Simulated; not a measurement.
# Stack of honeycomb AlN under 2H-WSSe, upper layer turned by 180° in a perpendicular field, part 2 of 2

Wanted: the out-of-plane response of the stack of honeycomb AlN under 2H-WSSe, upper layer turned by 180°. A positive field points along +c.

Plane-wave DFT, PBE-D3(BJ), built-in PAW.

So far. Step 2 (Relaxing the slab): The lattice constant a goes from 3.190 to 3.168 Å.

## 3. Atoms held, field 0, start network

A sawtooth potential applies the field, turning back in the middle of the vacuum. With the dipole correction the typed value is the field outside the slab. The induced dipole is small, so the SCF threshold is tight.

The cell differs from the one that the last finished run ended in (c 44.555 → 24.507 Å).

File input.yaml:

```yaml
crystal:
  lattice:
    - [3.1680756811, 0.0, 0.0]
    - [-1.5840378405, 2.7436340209, 0.0]
    - [0.0, 0.0, 24.5067017976]
  atoms:
    - { symbol: "N", position: [0.6666666667, 0.3333333333, 0.3672464812] }
    - { symbol: Al, position: [0.3333333333, 0.6666666667, 0.3679017756] }
    - { symbol: Se, position: [0.0, 0.0, 0.4981025126] }
    - { symbol: W, position: [0.3333333333, 0.6666666667, 0.5689918694] }
    - { symbol: S, position: [0.0, 0.0, 0.6327535188] }
kpoints:
  mp_grid: { grid: [18, 18, 1] }
  band_path:
    path: [[0, 0, 0], [0.5, 0, 0], [0.33333333, 0.33333333, 0], [0, 0, 0]]
    npoints: 16
hamiltonian:
  xc: pbe
  dispersion: d3bj
scf:
  occupations: { method: fermi_dirac, width: 0.02585 }
  convergence: { dr2_threshold: 1.0e-10 }
efield:
  axis: 3
  dipole_correction: true
  ramp_position: 0.97
  ramp_width: 0.06
  amplitude: 0
output:
  dos: { projected: true, e_range: [-6, 5] }
  write_potential: true
  write_density: true
  volumetric_format: npy
  elf: true
```

Started as:

```
$ dft run input.yaml --threads 2 --pin off --max-ram 4096MiB --backend cpu --events-out ev --progress --plain --runs-dir out
```

Numbers of over 12 decimals in the logs are rounded to 6 here.

Log:

```text
[...]
Crystal: 5 atoms, lattice volume = 213.013 Å³
Basis set: ecut = 420 eV, 4125 PW (Γ)
Bands: 27, of which v1, the nominal top of the filled ones, is band 22 counted from 1 (21 counted from 0)
Symmetry: 6 space group operations
[...]
k-points: 37 of 324 (time reversal used)
[...]
SCF iter   1: F=—  HF=-17682.582386 eV  |F-HF|=—  |Δ(HF+E_count)|=         —  Δρ=2.92e-3  dr2=3.50e-2  ethr=1.77e-3  p=-0.079 e·Å  D=-6.70e-2 V/Å  ΔV_dip=1.64 eV  dr2_dipole=1.30e-2  V_vac-E_F(+/−)=5.20/3.56 eV  ⟨swp⟩=10.2  Hψ=5490  notcnv=0
efield: sawtooth ramp at fractional position 0.9700 (set: `efield.ramp_position`, or a place that a band, a saddle search or an elastic batch's reference lends), width 0.0600; the density the first Hamiltonian is built on has a dipole p = -0.079 e·Å; the dipole correction subtracts the counter field D = -6.70e-2 V/Å, which shifts the + side's vacuum level by +1.64 eV against the − side's; the planar-averaged density in the ramp window peaks in size at 2.1e-5 e/Å³
[...]
SCF iter   2: F=—  HF=-17682.636767 eV  |F-HF|=—  |Δ(HF+E_count)|=   5.44e-2  Δρ=4.63e-3  dr2=4.54e-1  ethr=7.96e-5  p=0.009 e·Å  D=7.45e-3 V/Å  ΔV_dip=-0.18 eV  dr2_dipole=1.29e-1  V_vac-E_F(+/−)=4.27/4.45 eV  ⟨swp⟩=4.2  Hψ=2411  notcnv=0  defer=37
[...]
SCF iter  13: F=-17682.586603 eV  HF=-17682.586603 eV  |F-HF|=9.82e-11  |Δ(HF+E_count)|=  1.86e-10  Δρ=8.52e-8  dr2=7.68e-11  ethr=1.00e-12  p=-0.039 e·Å  D=-3.35e-2 V/Å  ΔV_dip=0.82 eV  dr2_dipole=1.93e-11  V_vac-E_F(+/−)=4.84/4.02 eV  ⟨swp⟩=1.6  Hψ=2631  notcnv=0
SCF 1 converged in 13 iterations: F = -17682.586603 eV  dr2 = 7.68e-11
[...]
NSCF: frozen V_eff on 49 k-points
efield: sawtooth ramp at fractional position 0.9700 (kept from the solve that this one continues, or follows in the run), width 0.0600; the density the first Hamiltonian is built on has a dipole p = -0.039 e·Å; the dipole correction subtracts the counter field D = -3.35e-2 V/Å, which shifts the + side's vacuum level by +0.82 eV against the − side's; the planar-averaged density in the ramp window peaks in size at 7.3e-6 e/Å³
[...]
SCF converged after 13 iterations
Free energy (F): -17682.586603 eV
[...]
Internal energy: -17682.586603 eV  (E = F + TS)
E sigma→0 (E₀):  -17682.586603 eV
Fermi energy:    1.471731 eV
Dipole field:    D = -0.033492 V/Å  (p = -0.039427 e·Å, saw-weighted, corrected)
Work function:   Φ+ = 4.8380 eV   Φ− = 4.0172 eV
Levels:          The Fermi level and band energies are counted from a zero that moves with the ramp; work functions are not
[...]
--- Band table (eV; the first three rows and the last of 37) ---
  k-point 0: bands = [... 18 lower, -0.7041, -0.4790, -0.4790, 0.2711, 3.4680, 3.6801, 3.6801, 3.9085, ... 1 higher]
  k-point 1: bands = [... 18 lower, -0.7302, -0.5566, -0.4802, 0.2718, 3.4390, 3.6039, 3.7148, 3.8407, ... 1 higher]
  k-point 2: bands = [... 18 lower, -0.8084, -0.7405, -0.5111, 0.2321, 3.0892, 3.4855, 3.6166, 4.0356, ... 1 higher]
  k-point 36: bands = [... 18 lower, -2.8463, -1.9303, -0.0523, 0.6446, 2.6397, 3.5531, 4.3927, 5.1645, ... 1 higher]
```

It took 46 s on 2 threads of Intel Xeon at 2.50GHz (Skylake/Cascade Lake), shared host; peak memory 0.62 GiB; 89 s of CPU time.

In the SCF lines HF is the Harris–Foulkes energy and dr2 the Hartree energy of the density residual, in eV; the loop may stop once dr2 is under the threshold and the program's other checks hold. Hψ counts applications of the Hamiltonian.

Numbers from this step:

```
gap on the k-mesh                  : 1.686 eV
dipole along the normal            : -0.03943 e·Å
gap along the path                 : 1.686 eV
smallest direct gap along the path : 1.995 eV
step between the vacuum levels     : 0.8208 eV
ionisation energy, upper face      : 5.665 eV
electron affinity, upper face      : 3.980 eV
ionisation energy, lower face      : 4.844 eV
gap, the smaller of path and mesh  : 1.686 eV
```

Running mean over a fixed 2.6 Å (it still follows the layers) of the planar mean; the ramp of the sawtooth is left out. The electron's electrostatic potential energy less the Fermi level by z:

```
z (Å)  electron's electrostatic potential energy less the Fermi level (eV)
    3                                                                 4.02
    4                                                                 4.02
    5                                                                 4.01
    6                                                                 3.96
    7                                                                 3.13
    8                                                                -1.98
    9                                                                -4.28
   10                                                                -2.58
   11                                                               -0.778
   12                                                                -4.04
   13                                                                -10.2
   14                                                                -11.6
   15                                                                -10.1
   16                                                                -2.90
   17                                                                 2.22
   18                                                                 4.69
   19                                                                 4.83
   20                                                                 4.84
   21                                                                 4.84
```

The density of states has structure finer than the step of the table below, so its rows give means over 0.25 eV, whole bins alone (the curve runs from -6 to 2.13 eV). Peaks (eV: height): -5.230: 11.3, -5.090: 7.78, -3.300: 7.02, -2.970: 7.06, -1.950: 8.16, -1.730: 7.47, -1.590: 7.56.

The density of states by energy, zero at the Fermi level of the run, which the smearing sets inside the gap; means over each step:

```
energy (eV)  density of states (states/eV a cell)
      -5.75                                  2.87
      -5.50                                  2.62
      -5.25                                  4.25
      -5.00                                  3.44
      -4.75                                  1.57
      -4.50                                  3.55
      -4.25                                  4.10
      -4.00                                  3.04
      -3.75                                  2.23
      -3.50                                  2.40
      -3.25                                  5.54
      -3.00                                  5.80
      -2.75                                  4.02
      -2.50                                  3.08
      -2.25                                  3.00
      -2.00                                  4.39
      -1.75                                  4.45
      -1.50                                  3.93
      -1.25                                  2.18
      -1.00                                 0.636
      -0.75                                0.0331
      -0.50                                     0
      -0.25                                     0
       0.00                                     0
       0.25                                     0
       0.50                                     0
       0.75                                0.0340
       1.00                                  2.15
       1.25                                  2.23
       1.50                                  1.95
       1.75                                  3.35
       2.00                                  3.90
```

Projected DOS per atom over height of the atomic layer and energy from the Fermi level. Layers: AlN Se W S from below.

Ten even steps from '_' (0.00 states/eV) to '@' (2.45 states/eV), each cell a mean:
```
__::@@::
__..++__
__::++..
____..__
________
________
________
________
____::__
__..**::
--::==::
----::::
::::--..
==--::--
--++==++
....::..
....----
..==--++
........
..====++
..::..::
::::....
```
Columns: height of the atomic layer (Å) from 9.01 to 15.5 (not evenly spaced); rows upwards: energy from the Fermi level (eV) from -5.96 to 2.05.

Electronic bands along the path, in eV, zero at the Fermi level of the run, which the smearing sets inside the gap:

```
  point  band 19  band 20  band 21  band 22  band 23  band 24  band 25  band 26
      Γ    -2.18    -1.95    -1.95    -1.20     2.00     2.21     2.21     2.44
halfway    -2.57    -2.28    -2.26    -1.82     1.08     1.74     2.30     3.33
      M    -2.91    -1.93    -1.70    -1.63     2.02     2.10     2.78     3.77
halfway    -3.57    -3.23    -1.66    -1.17     1.67     2.54     2.77     3.17
      K    -4.32    -3.40    -1.52    -0.83     1.17     2.08     2.92     3.69
halfway    -2.89    -2.78    -2.07    -1.60     0.86     1.82     2.14     3.55
      Γ    -2.18    -1.95    -1.95    -1.20     2.00     2.21     2.21     2.44
```

Valence density in the ca plane at fractional y = 0.000, with atoms of Se and S within 0.2 Å of it. It is the smooth field of the valence electrons, not physical close to the nuclei.

Ten steps, logarithmic in the rise over the least value, from '0' (0 e/Å³) to '9' (33 e/Å³), each cell a mean:
```
00000000000013687321112323210000000000000000
00000000000001343211112232210000000000000000
00000111100000111111211111000000000000000000
00001122100000001112221100000000000000000000
00000122100000011112221110000000000000000000
00000111000001222211112222100000000000000000
00000000000012465311112333210000000000000000
00000000000013798421112212310000000000000000
```
Columns run along c (16.0 Å, from fractional 0.27 to 0.93 of the cell), rows up along a (3.2 Å). Atoms in or near the plane, at fractional coordinates: Se at (0.50, 0.00), S at (0.63, 0.00).

ELF in the ca plane at fractional y = 0.000, with atoms of Se and S within 0.2 Å of it. It is the smooth field of the valence electrons, not physical close to the nuclei.

Values, 5 rows by 16 columns, each cell a mean:
```
0.02 0.09 0.16 0.08 0.63 0.60 0.59 0.31 0.61 0.79 0.69 0.11 0.00 0.00 0.00 0.00
0.08 0.43 0.68 0.34 0.28 0.62 0.43 0.24 0.55 0.58 0.24 0.02 0.00 0.00 0.00 0.00
0.12 0.59 0.84 0.50 0.08 0.28 0.22 0.28 0.24 0.18 0.03 0.00 0.00 0.00 0.00 0.00
0.05 0.31 0.52 0.24 0.41 0.72 0.54 0.25 0.68 0.75 0.41 0.04 0.00 0.00 0.00 0.00
0.01 0.05 0.08 0.06 0.67 0.48 0.55 0.32 0.48 0.73 0.74 0.14 0.00 0.00 0.00 0.00
```
Columns run along c (16.0 Å, from fractional 0.27 to 0.93 of the cell), rows up along a (3.2 Å). Atoms in or near the plane, at fractional coordinates: Se at (0.50, 0.00), S at (0.63, 0.00).

Electrostatic potential energy in the ca plane at fractional y = 0.000, with atoms of Se and S within 0.2 Å of it. With pseudopotentials it is smooth inside the atoms' cores, unlike the true potential.

Ten even steps from '0' (-27 eV) to '9' (6 eV), each cell a mean:
```
99999999999999998525533788610003899999999999
99999999998889999742226777752137999999999999
99999999987778999987677654677789999999999999
99999999986568999998887522578999999999999999
99999999986678999988887533578899999999999999
99999999988788999864357766775468999999999999
99999999999899999623324777730005899999999999
99999999999999998535642788600003899999999999
```
Columns run along c (16.0 Å, from fractional 0.21 to 0.86 of the cell; values clipped at the 3rd and 97th percentile), rows up along a (3.2 Å). Atoms in or near the plane, at fractional coordinates: Se at (0.50, 0.00), S at (0.63, 0.00).

The gap is 1.69 eV, with the valence edge 5.67 eV and the conduction edge 3.98 eV under the upper vacuum level. Spin-orbit coupling, left out in this run, matters for the bands of elements this heavy.

## 4. Single point, field 0.1 V/Å

input.yaml, as its differences from that of step 3:

```diff
@@ -25,7 +25,6 @@
   dipole_correction: true
-  ramp_position: 0.97
-  ramp_width: 0.06
-  amplitude: 0
+  ramp_position: 0.949
+  ramp_width: 0.0961
+  amplitude: 0.1
 output:
-  dos: { projected: true, e_range: [-6, 5] }
   write_potential: true
@@ -33,2 +32 @@
   volumetric_format: npy
-  elf: true
```

Log:

```text
[...]
Crystal: 5 atoms, lattice volume = 213.013 Å³
Basis set: ecut = 420 eV, 4125 PW (Γ)
Bands: 27, of which v1, the nominal top of the filled ones, is band 22 counted from 1 (21 counted from 0)
Symmetry: 6 space group operations
[...]
k-points: 37 of 324 (time reversal used)
[...]
k-point 0: bands = [... 18 lower, -0.7500, -0.4538, -0.4538, 0.3009, 3.3829, 3.7111, 3.7111, 3.9304, ... 1 higher]
  k-point 1: bands = [... 18 lower, -0.7758, -0.5318, -0.4596, 0.3019, 3.3901, 3.6328, 3.7460, 3.8243, ... 1 higher]
  k-point 2: bands = [... 18 lower, -0.8503, -0.7201, -0.4970, 0.2627, 3.0977, 3.5149, 3.6442, 3.9521, ... 1 higher]
  k-point 36: bands = [... 18 lower, -2.8201, -1.9030, -0.0928, 0.6644, 2.6655, 3.5803, 4.4168, 5.1422, ... 1 higher]
[key lines of the parts left out:]
SCF converged after 16 iterations
Free energy (F): -17682.584618 eV
Fermi energy:    1.492706 eV
Dipole field:    D = -0.000238 V/Å  (p = -0.000280 e·Å, saw-weighted, corrected)
```

The job ended after 53 s (2 threads; peak memory 0.59 GiB; 1.7 min of CPU time).

The dipole is -2.8e-4 e·Å, 0.0391 e·Å from its value without field, and the gap 1.688 eV.

## 5. Single point, field -0.1 V/Å

input.yaml, as its differences from that of step 4:

```diff
@@ -27,3 +27,3 @@
   ramp_width: 0.0961
-  amplitude: 0.1
+  amplitude: -0.1
 output:
```

Log:

```text
[...]
Crystal: 5 atoms, lattice volume = 213.013 Å³
Basis set: ecut = 420 eV, 4125 PW (Γ)
Bands: 27, of which v1, the nominal top of the filled ones, is band 22 counted from 1 (21 counted from 0)
Symmetry: 6 space group operations
[...]
k-points: 37 of 324 (time reversal used)
[...]
k-point 0: bands = [... 18 lower, -0.6549, -0.5000, -0.5000, 0.2459, 3.5515, 3.6534, 3.6534, 3.8909, ... 1 higher]
  k-point 1: bands = [... 18 lower, -0.6815, -0.5768, -0.4961, 0.2463, 3.4726, 3.5816, 3.6879, 3.8716, ... 1 higher]
  k-point 2: bands = [... 18 lower, -0.7832, -0.7366, -0.5206, 0.2062, 3.0812, 3.4598, 3.5933, 4.0634, ... 1 higher]
  k-point 36: bands = [... 18 lower, -2.8679, -1.9529, -0.0094, 0.6301, 2.6181, 3.5302, 4.3727, 5.1894, ... 1 higher]
[key lines of the parts left out:]
SCF converged after 16 iterations
Free energy (F): -17682.592504 eV
Fermi energy:    1.455413 eV
Dipole field:    D = -0.066763 V/Å  (p = -0.078592 e·Å, saw-weighted, corrected)
```

Run time: 48 s. Hardware: 2 threads; peak memory 0.6 GiB.

The dipole is -0.0786 e·Å, -0.0392 e·Å from its value without field, and the gap 1.682 eV.

## 6. Response, atoms held

This step: plane-wave DFT, PBE-D3(BJ), built-in PAW; response to a field along the normal, atoms held.

The dipoles give the slope, and the difference of two potentials shows where the field is screened.

This step gave:

- equivalent conductor thickness p/(ε₀AE): 8.152 Å
- distance between the outer atoms: 6.507 Å

The dipole of the cell by applied field:

```
applied field (V/Å)  dipole of the cell (e·Å)
            -0.1000                   -0.0786
             0.0000                   -0.0394
             0.1000                   -2.8e-4
```

Local field over the applied field, running mean. From the potentials at -0.1 and 0.1 V/Å; running mean over 2.8 Å. Table of local field over applied field by z:

```
z (Å)  local field over applied field
  4.5                           0.997
  5.0                           0.991
  5.5                           0.975
  6.0                           0.937
  6.5                           0.855
  7.0                           0.715
  7.5                           0.548
  8.0                           0.390
  8.5                           0.250
  9.0                           0.174
  9.5                           0.172
 10.0                           0.208
 10.5                           0.225
 11.0                           0.227
 11.5                           0.201
 12.0                           0.143
 12.5                          0.0847
 13.0                          0.0508
 13.5                          0.0366
 14.0                          0.0371
 14.5                          0.0582
 15.0                           0.102
 15.5                           0.194
 16.0                           0.330
 16.5                           0.492
 17.0                           0.653
 17.5                           0.800
 18.0                           0.908
 18.5                           0.964
 19.0                           0.987
 19.5                           0.996
 20.0                           0.999
```

Electrons, planar mean, per unit field. Induced electron density against z:

```
z (Å)  induced electron density (e/Å³ per V/Å)
  4.5                                   1.0e-5
  5.0                                   3.2e-5
  5.5                                   9.6e-5
  6.0                                   2.6e-4
  6.5                                   6.7e-4
  7.0                                  0.00158
  7.5                                  0.00309
  8.0                                  0.00387
  8.5                                  0.00103
  9.0                                  -1.2e-4
  9.5                                  -6.4e-4
 10.0                                 -0.00248
 10.5                                  -9.1e-4
 11.0                                  0.00137
 11.5                                  0.00180
 12.0                                   8.3e-4
 12.5                                   5.3e-4
 13.0                                  -2.8e-4
 13.5                                  -4.0e-4
 14.0                                   5.3e-5
 14.5                                   4.0e-4
 15.0                                  -3.1e-4
 15.5                                  -9.4e-4
 16.0                                 -0.00203
 16.5                                 -0.00363
 17.0                                 -0.00233
 17.5                                 -0.00101
 18.0                                  -3.8e-4
 18.5                                  -1.4e-4
 19.0                                  -4.6e-5
 19.5                                  -1.5e-5
 20.0                                  -4.8e-6
```

The smaller of the gaps on the path and on the k-mesh, counted as 0 under 0.03 eV. The gap by applied field:

```
applied field (V/Å)  gap (eV)
            -0.1000      1.68
             0.0000      1.69
             0.1000      1.69
```

By hand: between -0.1 and 0.1 V/Å the dipole changes by 0.07831 e·Å, a slope of 0.3916 e·Å²/V. A perfect conductor of thickness t has p = ε₀AEt, so t = 180.95 × 0.3916 / 8.692 = 8.15 Å (e/ε₀ = 180.95 V·Å, A in Å²).

The induced dipole is that of a conductor 8.15 Å thick.

## 7. Summary of results

| Quantity | Value |
| --- | --- |
| gap without field | 1.69 eV |
| ionisation energy, upper face | 5.67 eV |
| electron affinity, upper face | 3.98 eV |
| step between the vacuum levels | 0.821 eV |
| equivalent conductor thickness, atoms held | 8.15 Å |

In words: The induced dipole equals that of a perfect conductor 8.15 Å thick, while the outer atoms lie 6.51 Å apart; an out-of-plane ε follows only once a thickness t is chosen, by 1 − 1/ε = 8.15 Å / t. The two faces differ: the vacuum level above lies 0.82 eV higher than the one below. The gap stays within 0.01 eV of 1.69 eV over the fields run, up to 0.1 V/Å in size. Semilocal functionals give gaps that are too small, and excitons are not included. Spin-orbit coupling is left out, which matters for the bands of elements this heavy.

[Logs are printed without paths, hosts, clocks, repeated set-up lines and the standing remarks that a program may print on its own settings, such as how far it seeks lower states.]

[Hosts, paths, dates, database ids (printed as entryN), source tags and the programs' standing remarks are cut or masked in the printed files.]

[Maps of the electrostatic potential energy from the program leave out the sawtooth potential of an applied field or a dipole correction, so their vacuum need not be flat; planar profiles and work functions include it.]
